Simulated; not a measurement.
## Al(100) / 5.5 Å vacuum / Au(100): current against voltage

Aim: the current through Al(100) / 5.5 Å vacuum / Au(100) against voltage, with the density solved under bias.

Calculated with an electronic-structure code; plane-wave DFT, PBE, PAW files; density and current solved under bias between two reservoirs (Landauer), atoms on ideal sites; PAW set soft_1.

### Step 1. Set-up

The cell holds 24 atoms: 12 Al and 12 Au. Cell: a = 2.862 Å, b = 2.862 Å, c = 64.531 Å, α = 90.0°, β = 90.0°, γ = 90.0°. It derives from Al and Au. Regions: left lead, 12 atoms (12 Al); right lead, 12 atoms (12 Au). Vacuum lies along c.

### Step 2. Under bias

The density is solved on a 7×7 mesh with one point along the slab's normal, since vacuum closes the cell; the transmission takes a finer 14×14 mesh, because tunnelling weighs small parts of the zone. The current is taken at 300 K, and the energy step of 0.036 eV resolves that Fermi function; the density is filled with the wider smearing of 0.1 eV, which the coarser mesh needs. The outer part of each lead acts as a reservoir. Both signs of the bias are run because the two electrodes differ.

input.yaml

```yaml
crystal:
  lattice:
    - [2.862347037, 0.0, 0.0]
    - [0.0, 2.862347037, 0.0]
    - [0.0, 0.0, 64.5310366225]
  atoms:
    - { symbol: Al, position: [0.0, 0.0, 0.108474935] }
    - { symbol: Al, position: [0.5, 0.5, 0.1398394551] }
    - { symbol: Al, position: [0.0, 0.0, 0.1712039753] }
    - { symbol: Al, position: [0.5, 0.5, 0.2025684955] }
    - { symbol: Al, position: [0.0, 0.0, 0.2339330156] }
    - { symbol: Al, position: [0.5, 0.5, 0.2652975358] }
    - { symbol: Al, position: [0.0, 0.0, 0.296662056] }
    - { symbol: Al, position: [0.5, 0.5, 0.3280265762] }
    - { symbol: Al, position: [0.0, 0.0, 0.3593910963] }
    - { symbol: Al, position: [0.5, 0.5, 0.3907556165] }
    - { symbol: Al, position: [0.0, 0.0, 0.4221201367] }
    - { symbol: Al, position: [0.5, 0.5, 0.4534846569] }
    - { symbol: Au, position: [0.5, 0.5, 0.5387149629] }
    - { symbol: Au, position: [0.0, 0.0, 0.5707886086] }
    - { symbol: Au, position: [0.5, 0.5, 0.6028622542] }
    - { symbol: Au, position: [0.0, 0.0, 0.6349358998] }
    - { symbol: Au, position: [0.5, 0.5, 0.6670095455] }
    - { symbol: Au, position: [0.0, 0.0, 0.6990831911] }
    - { symbol: Au, position: [0.5, 0.5, 0.7311568368] }
    - { symbol: Au, position: [0.0, 0.0, 0.7632304824] }
    - { symbol: Au, position: [0.5, 0.5, 0.7953041281] }
    - { symbol: Au, position: [0.0, 0.0, 0.8273777737] }
    - { symbol: Au, position: [0.5, 0.5, 0.8594514194] }
    - { symbol: Au, position: [0.0, 0.0, 0.891525065] }
kpoints:
  mp_grid: { grid: [7, 7, 1] }
hamiltonian:
  xc: pbe
  pseudopotentials: { kind: paw, paw: { folder: soft_1 } }
scf:
  occupations: { method: fermi_dirac, width: 0.1 }
  max_iter: 80
output:
  current_voltage:
    leads: [[5, 7], [17, 19]]
    bias: [0.8, -0.8, 1.6, -1.6]
    kmesh: [14, 14]
    de: 0.036
    electrode_ends: [11, 12]
  write_potential: true
  write_density: true
  volumetric_format: npy
  elf: true
```

Started as:

```console
> dft run input.yaml --threads 4 --pin off --max-ram 15360MiB --backend cpu --events-out ev --progress --plain --runs-dir out
```

Numbers of over 12 decimals in the logs are rounded to 6 here.

The program printed:

```text
Engine: dft, aarch64-unknown-linux-gnu
Pseudopotentials: kind: paw
Pseudopotential: Al, paw, valence charge 3, recommended cutoff 420 eV (normal), soft_1/Al.paw
Pseudopotential: Au, paw, valence charge 19, recommended cutoff 420 eV (normal), soft_1/Au.paw
Functional definition: PBE
  parameter kappa = 0.804
  parameter beta = 0.066725
  exchange = pbe_x(kappa = kappa, mu = beta*pi^2/3)
  correlation = pbe_c(beta = beta)
Crystal: 24 atoms, lattice volume = 528.705 Å³
Basis set: ecut = 420 eV, 10331 PW (Γ)
Bands: 159, of which v1, the nominal top of the filled ones, is band 132 counted from 1 (131 counted from 0)
Symmetry: 8 space group operations
Space group: P4mm (ITA 99), of the structure as read, at distance tolerance 8.1e-5 Å
k-points: 10 of 49
Non-local potential: Al, projectors of the file, l = 0: 2, l = 1: 2, l = 2: 1
Non-local potential: Au, projectors of the file, l = 0: 3, l = 1: 2, l = 2: 2, l = 3: 1
PAW form: soft (Blöchl's): semilocal exchange-correlation on the pseudo side does not see the compensation charge
PAW one-centre angular grid: Al, 110 points (default); XC on 64 Gauss nodes
PAW one-centre angular grid: Au, 590 points (default); XC on 64 Gauss nodes
Initial wavefunctions: pseudopotential atomic-orbital guess
Functional: x = pbe(κ = 0.804, μ = 0.219515), c = pbe(β = 0.066725)
SCF iter   1: F=—  HF=-164275.422754 eV  |F-HF|=—  |Δ(HF+E_count)|=         —  Δρ=8.00e-2  dr2=5.21e3  ethr=3.10e-3  ⟨swp⟩=7.6  Hψ=6805  notcnv=0  defer=23
preconditioner: auto → LDOS  [metal: Δε(μ)=0.026 eV  Ē_g=6.045 eV  σ=0.100 eV  W_gap=0.07  n_scr=132 (ndim 8)  ℏωp=20.9 eV  f_vac=0.201  D(μ)=21.50/eV (n_scr^D=186)  β→1.0]
SCF iter   2: F=—  HF=-164267.427432 eV  |F-HF|=—  |Δ(HF+E_count)|=    8.00e0  Δρ=2.68e-2  dr2=1.25e3  ethr=3.10e-3  ⟨swp⟩=2.7  Hψ=3275  notcnv=0  defer=69
SCF iter   3: F=—  HF=-164266.180234 eV  |F-HF|=—  |Δ(HF+E_count)|=    1.25e0  Δρ=4.50e-2  dr2=1.36e2  ethr=3.10e-3  ⟨swp⟩=2.5  Hψ=3506  notcnv=0  defer=70
SCF iter   4: F=—  HF=-164263.108969 eV  |F-HF|=—  |Δ(HF+E_count)|=    3.07e0  Δρ=5.82e-3  dr2=5.15e1  ethr=3.10e-3  ⟨swp⟩=2.5  Hψ=2826  notcnv=0  defer=78
SCF iter   5: F=—  HF=-164262.943573 eV  |F-HF|=—  |Δ(HF+E_count)|=   1.65e-1  Δρ=3.27e-3  dr2=6.11e-1  ethr=3.10e-3  ⟨swp⟩=2.0  Hψ=1650  notcnv=0  defer=78
SCF iter   6: F=—  HF=-164262.908319 eV  |F-HF|=—  |Δ(HF+E_count)|=   3.53e-2  Δρ=1.14e-3  dr2=9.56e-1  ethr=2.32e-4  ⟨swp⟩=2.7  Hψ=2606  notcnv=0  defer=78
SCF iter   7: F=—  HF=-164262.905901 eV  |F-HF|=—  |Δ(HF+E_count)|=   2.42e-3  Δρ=2.29e-4  dr2=2.68e-3  ethr=2.32e-4  ⟨swp⟩=1.2  Hψ=1513  notcnv=0  defer=78
SCF iter   8: F=—  HF=-164262.905392 eV  |F-HF|=—  |Δ(HF+E_count)|=   5.09e-4  Δρ=9.46e-5  dr2=1.79e-3  ethr=1.01e-6  ⟨swp⟩=2.1  Hψ=2226  notcnv=0  defer=78
SCF iter   9: F=—  HF=-164262.905394 eV  |F-HF|=—  |Δ(HF+E_count)|=   2.14e-6  Δρ=1.94e-5  dr2=5.44e-6  ethr=6.76e-7  ⟨swp⟩=1.0  Hψ=1506  notcnv=0  defer=78
SCF iter  10: F=—  HF=-164262.905375 eV  |F-HF|=—  |Δ(HF+E_count)|=   1.84e-5  Δρ=1.37e-5  dr2=1.11e-5  ethr=2.06e-9  ⟨swp⟩=2.4  Hψ=2854  notcnv=0  defer=78
SCF iter  11: F=—  HF=-164262.905375 eV  |F-HF|=—  |Δ(HF+E_count)|=   4.32e-8  Δρ=1.00e-5  dr2=8.83e-7  ethr=2.06e-9  ⟨swp⟩=2.0  Hψ=2654  notcnv=0  defer=78
SCF iter  12: F=-164262.905375 eV  HF=-164262.905375 eV  |F-HF|=2.39e-8  |Δ(HF+E_count)|=   2.10e-7  Δρ=1.73e-6  dr2=3.87e-8  ethr=3.79e-11  ⟨swp⟩=16.6  Hψ=6813  notcnv=0
SCF 1 converged in 12 iterations: F = -164262.905375 eV  dr2 = 3.87e-8
  greatest PAW one-centre occupation: 1.000 electrons in one spin orbital (limit 2), on the Au atom at site 21 (counted from 0), in its partial waves of l = 0
bias +0 V, iteration  1: dr2 3.96e-1 eV, mean Fermi level 9.8099 eV
bias +0 V, iteration  2: dr2 3.38e-3 eV, mean Fermi level 9.8091 eV
bias +0 V, iteration  3: dr2 1.30e-3 eV, mean Fermi level 9.8098 eV
bias +0 V, iteration  4: dr2 3.64e-5 eV, mean Fermi level 9.8095 eV
bias +0 V, iteration  5: dr2 4.26e-6 eV, mean Fermi level 9.8095 eV
bias +0 V, iteration  6: dr2 2.61e-7 eV, mean Fermi level 9.8095 eV
bias +0 V, iteration  7: dr2 1.18e-8 eV, mean Fermi level 9.8094 eV
bias +0.8 V, iteration  1: dr2 1.79e2 eV, mean Fermi level 9.7139 eV
bias +0.8 V, iteration  2: dr2 2.78e1 eV, mean Fermi level 9.7701 eV
bias +0.8 V, iteration  3: dr2 4.11e-2 eV, mean Fermi level 9.8149 eV
bias +0.8 V, iteration  4: dr2 4.28e-3 eV, mean Fermi level 9.8092 eV
bias +0.8 V, iteration  5: dr2 8.87e-5 eV, mean Fermi level 9.8087 eV
bias +0.8 V, iteration  6: dr2 5.71e-6 eV, mean Fermi level 9.8086 eV
bias +0.8 V, iteration  7: dr2 1.42e-6 eV, mean Fermi level 9.8086 eV
bias +0.8 V, iteration  8: dr2 1.42e-7 eV, mean Fermi level 9.8086 eV
bias +0.8 V, iteration  9: dr2 9.77e-9 eV, mean Fermi level 9.8086 eV
bias -0.8 V, iteration  1: dr2 4.20e-3 eV, mean Fermi level 9.8082 eV
bias -0.8 V, iteration  2: dr2 7.62e-4 eV, mean Fermi level 9.8101 eV
bias -0.8 V, iteration  3: dr2 5.26e-6 eV, mean Fermi level 9.8115 eV
bias -0.8 V, iteration  4: dr2 1.12e-6 eV, mean Fermi level 9.8118 eV
bias -0.8 V, iteration  5: dr2 9.31e-7 eV, mean Fermi level 9.8119 eV
bias -0.8 V, iteration  6: dr2 9.17e-8 eV, mean Fermi level 9.8118 eV
bias +1.6 V, iteration  1: dr2 1.40e-2 eV, mean Fermi level 9.8009 eV
bias +1.6 V, iteration  2: dr2 1.54e-3 eV, mean Fermi level 9.8049 eV
bias +1.6 V, iteration  3: dr2 1.35e-4 eV, mean Fermi level 9.8065 eV
bias +1.6 V, iteration  4: dr2 4.17e-6 eV, mean Fermi level 9.8073 eV
bias +1.6 V, iteration  5: dr2 7.38e-7 eV, mean Fermi level 9.8074 eV
bias +1.6 V, iteration  6: dr2 1.13e-7 eV, mean Fermi level 9.8074 eV
bias +1.6 V, iteration  7: dr2 5.51e-9 eV, mean Fermi level 9.8074 eV
bias -1.6 V, iteration  1: dr2 8.14e-3 eV, mean Fermi level 9.8079 eV
bias -1.6 V, iteration  2: dr2 8.46e-4 eV, mean Fermi level 9.8112 eV
bias -1.6 V, iteration  3: dr2 3.68e-4 eV, mean Fermi level 9.8125 eV
bias -1.6 V, iteration  4: dr2 4.23e-5 eV, mean Fermi level 9.8134 eV
bias -1.6 V, iteration  5: dr2 1.20e-5 eV, mean Fermi level 9.8134 eV
bias -1.6 V, iteration  6: dr2 1.71e-6 eV, mean Fermi level 9.8135 eV
bias -1.6 V, iteration  7: dr2 3.29e-7 eV, mean Fermi level 9.8134 eV
bias -1.6 V, iteration  8: dr2 2.87e-8 eV, mean Fermi level 9.8134 eV
transmission: 126 of 1188 steps passed
transmission: 242 of 1188 steps passed
[...]
transmission: 1188 of 1188 steps passed
WARN: The output density's exchange-correlation potential varies sharply where the density is thin. Do not read a vacuum level from v_tot or v_xc, or from such a field of the output density. On a cell that repeats whose density bears no net charge and no dipole along the vacuum's axis use v_es (v_loc + v_h of the components); under efield.dipole_correction with no amplitude use v_es + v_field, which holds any externa [...]
SCF converged after 12 iterations
Free energy (F): -164262.905375 eV
Harris-Foulkes:  -164262.905375 eV  (|F-HF|=2.39e-8)
Internal energy: -164262.651310 eV  (E = F + TS)
E sigma→0 (E₀):  -164262.778343 eV
Entropy (-TS):   -0.254065 eV (-10.586 meV/atom)
Fermi energy:    9.807424 eV
--- Per-component energies (eV) ---
  E_band       = -4717.024694
  E_kinetic    = 7203.734652
  E_local      = -1780724.584472  (includes V_loc(G=0)·N_el)
  E_nonlocal   = 1297.142402
  E_hartree    = 887894.024110
  E_xc         = -3033.191925
  E_vxc        = -3484.065496  (∫ρ·V_xc dr)
  E_paw        = -122412.896463  (= ΣΔE_a)
  E_vpaw       = -4797.139047  (= ΣTr[D̂ρ^β])
  E_aug_tail   = 0.020306  (compensation charges beyond the density's cutoff)
  E_ewald      = 845513.100080
  E_smearing   = -0.254065  (= −TS)
  E_closure    = -0.000000  (closes the sum)
  Σ components = -164262.905375   (vs F -164262.905375, Δ=0.00e0)
--- Band table (eV; the first three rows and the last of 10) ---
  k-point 0: bands = [... 128 lower, 8.2013, 8.2013, 8.3068, 9.2029, 9.4428, 10.4353, 10.6328, 10.8567, ... 23 higher]
  k-point 1: bands = [... 128 lower, 8.1695, 8.7832, 9.5409, 9.6963, 10.6841, 10.8625, 11.4068, 11.5974, ... 23 higher]
  k-point 2: bands = [... 128 lower, 8.1514, 8.3334, 8.5174, 8.6943, 9.0166, 9.2136, 9.6051, 10.2300, ... 23 higher]
  k-point 9: bands = [... 128 lower, 9.8355, 9.8474, 10.2703, 10.3947, 10.4361, 10.4557, 10.4668, 10.5656, ... 23 higher]
--- Current–voltage curve ---
  leads      : [5, 7] from 7.00 to 29.26 and [17, 19] from 34.76 to 57.53 Å, reservoirs outside 21.17 and 43.04
  electrodes : end at 29.26 and 34.76 Å
  density    : 207 bands, filled at a thermal energy of 1.000e-1 eV; current at 300 K
  bias (V)   current (A)   every other point   every other energy   edges, levels   drop (V)   electrons moved   misfit (meV)   iterations
        +0      0.0000e0            0.0000e0             0.0000e0        0.0000e0     +0.000            0.00e0          169.1   7
      +0.8     8.4315e-7           5.7322e-7            8.4316e-7      2.0849e-11     +0.788           1.29e-2          173.3   9
      -0.8    -8.8941e-7          -1.0529e-6           -8.9197e-7      2.7924e-10     -0.783          -1.30e-2          165.0   6
      +1.6     1.4227e-6           1.1892e-6            1.4229e-6      1.8276e-10     +1.572           2.53e-2          182.0   7
      -1.6    -1.8251e-6          -1.8747e-6           -1.8277e-6      3.7185e-10     -1.570          -2.61e-2          159.3   8
  At 0 V the conductance is 7.9652e-7 S, 9.7220e12 S/m².
```

Elapsed: 11 min, on 4 threads of Arm Neoverse V2, shared host; peak memory 2.9 GiB; 38 min of CPU time.

Numbers from this step:

- free energy: -164262.9054 eV
- energy at zero smearing: -164262.7783 eV
- Fermi energy: 9.807 eV
- conductance at 0 V: 9.72e12 S/m²
- conductance at 0 V per cell: 0.01028 G₀
- current at 0.8 V: 8.43e-7 A
- voltage drop at 0.8 V: 0.7877 V
- current at -0.8 V: -8.89e-7 A
- voltage drop at -0.8 V: -0.7828 V
- current at 1.6 V: 1.42e-6 A
- voltage drop at 1.6 V: 1.572 V
- current at -1.6 V: -1.83e-6 A
- voltage drop at -1.6 V: -1.570 V
- cell area: 8.193 Å²
- I/V at the lowest positive bias, per cell: 0.01360 G₀

Cell area 8.193 Å². The current through one cell, I by bias:

```
bias (V)  current through one cell, I (μA)
   -1.60                             -1.83
   -0.80                            -0.889
    0.00                                 0
    0.80                             0.843
    1.60                              1.42
```

Curves for up to five of the biases; the window between the two Fermi levels is ±V/2. The transmission per spin, zone mean by energy, zero at the mean Fermi level; read off at these points:

```
energy (eV)      0 V    0.8 V   -0.8 V    1.6 V   -1.6 V
     -1.080        -        -        -  0.00284  0.00646
     -1.008        -        -        -  0.00254  0.00618
     -0.900        -        -        -  0.00316  0.00767
     -0.828        -        -        -  0.00323  0.00684
     -0.720        -        -        -  0.00303  0.00742
     -0.648        -  0.00435  0.00653  0.00286  0.00801
     -0.576        -   0.0135   0.0148  0.00389   0.0117
     -0.468        -  0.00549  0.00735  0.00616  0.00969
     -0.396        -  0.00578  0.00754  0.00458   0.0101
     -0.288  0.00834  0.00682  0.00880  0.00551   0.0114
     -0.216   0.0125  0.00826   0.0110  0.00741   0.0105
     -0.180   0.0238   0.0113   0.0161   0.0129   0.0110
     -0.144   0.0111   0.0415   0.0255  0.00695   0.0112
     -0.036  0.00957   0.0179   0.0116  0.00743   0.0124
      0.000   0.0102   0.0119   0.0131  0.00767   0.0140
      0.036   0.0107   0.0111   0.0162  0.00819   0.0141
      0.144   0.0134   0.0129   0.0188   0.0101   0.0154
      0.216   0.0235   0.0199   0.0146   0.0215   0.0151
      0.288   0.0154   0.0126   0.0154   0.0208   0.0160
      0.396        -   0.0136   0.0220   0.0144   0.0192
      0.468        -   0.0150   0.0240   0.0130   0.0191
      0.576        -   0.0251   0.0195   0.0347   0.0199
      0.648        -   0.0230   0.0207   0.0141   0.0208
      0.720        -        -        -   0.0145   0.0220
      0.828        -        -        -   0.0168   0.0268
      0.900        -        -        -   0.0164   0.0264
      1.008        -        -        -   0.0321   0.0307
      1.080        -        -        -   0.0183   0.0317
```

Open channels of the leads at 0 V, zone mean against energy, zero at the Fermi level:

```
energy (eV)  channels left  channels right
     -0.288           1.62           0.923
     -0.252           1.54           0.923
     -0.216           1.56           0.923
     -0.180           1.60           0.913
     -0.144           1.60           0.883
     -0.108           1.62           0.862
     -0.072           1.66           0.862
     -0.036           1.66           0.883
      0.000           1.62           0.903
      0.036           1.62           0.903
      0.072           1.62           0.903
      0.108           1.70           0.903
      0.144           1.68           0.923
      0.180           1.67           0.923
      0.216           1.63           0.944
      0.252           1.63           0.944
      0.288           1.63           0.944
```

Hartree potential energy less that at 0 V, planar mean against z:

```
z (Å)  0.8 V (eV)  -0.8 V (eV)  1.6 V (eV)  -1.6 V (eV)
    0     0.00317      -0.0279     0.00469      -0.0507
    5       0.362       -0.386       0.724       -0.766
   10       0.399       -0.390       0.797       -0.785
   15       0.398       -0.402       0.796       -0.802
   20       0.396       -0.383       0.790       -0.770
   25       0.396       -0.392       0.788       -0.787
   30       0.400       -0.394       0.791       -0.794
   35      -0.384        0.387      -0.763        0.773
   40      -0.392        0.395      -0.780        0.789
   45      -0.393        0.395      -0.785        0.790
   50      -0.399        0.400      -0.800        0.799
   55      -0.399        0.402      -0.797        0.802
   60      -0.328        0.319      -0.659        0.640
```

Valence density in the ca plane at fractional y = 0.000, with atoms of Al and Au within 0.2 Å of it. It is the smooth field of the valence electrons, not physical close to the nuclei.

Values in units of 1e0 e/Å³, 5 rows by 16 columns, each cell a mean:
```
0.2 0.1 0.2 0.1 0.2 0.1 0.0 0.0 0.0 0.0 0.1 0.2 5.3 4.8 0.2 0.2
0.2 0.2 0.2 0.2 0.2 0.2 0.1 0.0 0.0 0.0 0.2 0.2 0.8 0.8 0.2 0.2
0.2 0.2 0.2 0.2 0.2 0.2 0.1 0.0 0.0 0.0 0.2 0.2 0.3 0.3 0.2 0.2
0.2 0.2 0.2 0.2 0.2 0.1 0.1 0.0 0.0 0.0 0.1 0.2 1.8 1.6 0.2 0.2
0.2 0.1 0.2 0.1 0.2 0.1 0.0 0.0 0.0 0.0 0.1 0.2 7.0 6.3 0.2 0.2
```
Columns run along c (16.0 Å, from fractional 0.37 to 0.62 of the cell), rows up along a (2.9 Å). Atoms in or near the plane, at fractional coordinates: Al at (0.42, 0.00), Au at (0.57, 0.00).

Electrostatic potential energy in the ca plane at fractional y = 0.000, with atoms of Al and Au within 0.2 Å of it. With pseudopotentials it is smooth inside the atoms' cores, unlike the true potential.

Values in eV, 5 rows by 16 columns, each cell a mean:
```
  6  11   1   2   5  12  13  14  15  15  14  11 -24 -22  11  12
  9  10   8   1   9  10  13  14  15  14  12  11   0   1  11  11
 10   9  10   8  10   9  12  14  15  14  11  11  10  10  11  11
  8  10   5  -3   8  11  13  14  15  14  13  11  -9  -8  11  11
  5  12   0   8   4  12  14  14  15  15  14  10 -26 -25  11  12
```
Columns run along c (16.0 Å, from fractional 0.37 to 0.62 of the cell; values clipped at the 3rd and 97th percentile), rows up along a (2.9 Å). Atoms in or near the plane, at fractional coordinates: Al at (0.42, 0.00), Au at (0.57, 0.00).

ELF in the ca plane at fractional y = 0.000, with atoms of Al and Au within 0.2 Å of it. It is the smooth field of the valence electrons, not physical close to the nuclei.

Ten even steps from '0' (0.00) to '9' (0.78), each cell a mean:
```
65333563111554333210000000011112357876321112
76545676435765555431000000112222245664322222
77666777778777788642000001122222223443222222
77777777788778899853100001122222222222222222
77777777788777898752100001122222223332222222
76555677657766676532000000122222234554222222
76434575113664444321000000111112246765321112
55323562150453222210000000011112357986421112
```
Columns run along c (16.0 Å, from fractional 0.37 to 0.62 of the cell), rows up along a (2.9 Å). Atoms in or near the plane, at fractional coordinates: Al at (0.42, 0.00), Au at (0.57, 0.00).

The biased cycles converged, and the potential of a lead differs from one period to the next by at most 182 meV, more than the few hundredths of an eV wanted.

By hand: at 1.6 V the transmission averages 0.0109 per spin between −V/2 and V/2, so I ≈ G0 T V = 7.748×10⁻⁵ S × 0.0109 × 1.6 V = 1.4e-6 A, against 1.4e-6 A from the program's sum.

### Step 3. Differences of the sweep

This step: plane-wave DFT, PBE, PAW files; density and current solved under bias between two reservoirs (Landauer), differences of the sweep; PAW set soft_1.

The dI/dV by differences by bias:

```
bias (V)  dI/dV by differences (G0 a cell)
  -1.200                            0.0151
  -0.400                            0.0143
   0.400                            0.0136
   1.200                           0.00935
```

Rectification, by row:

```
|V| (V)  I(+V) / |I(-V)|
    0.8            0.948
    1.6           0.7795
```

### Step 4. Results

```
conductance at 0 V        : 9.7e12 S/m²
current density at -1.6 V : -2.23e13 A/m²
current density at -0.8 V : -1.09e13 A/m²
current density at 0.8 V  : 1.03e13 A/m²
current density at 1.6 V  : 1.74e13 A/m²
voltage drop at 1.6 V     : 1.57 V
```

**Reading.** The junction passes 1.7e13 A/m² at 1.6 V and has a conductance of 9.7e12 S/m² at 0 V. With 0.010 G0 per surface cell the junction is in the tunnelling regime. 98.2 % of the bias falls between the cuts in the two leads at 1.6 V, the rest at the reservoirs. From 0.8 to 1.6 V in size, I/V changes by a factor of 0.84 on the positive branch (sublinear) and 1.0 on the negative one (near linear). The conductance at 0 V is 0.76 times I/V at 0.8 V: the window of that bias is wider than the energies solved at 0 V, so the cause isn't traced. The leads' potential fails to repeat by up to 182 meV, more than the few hundredths of an eV wanted. On every other k-point the current differs by up to 32 % (at 0.8 V), so the mesh isn't converged. Spin-orbit coupling is left out, which matters for Au. Au(100) is compressed by 0.74 % in plane to fit Al(100), at its own atomic volume.

[Logs are printed without paths, hosts, clocks, repeated set-up lines and the standing remarks that a program may print on its own settings, such as how far it seeks lower states.]

[Hosts, paths, dates, database ids (printed as entryN), source tags and the programs' standing remarks are cut or masked in the printed files.]
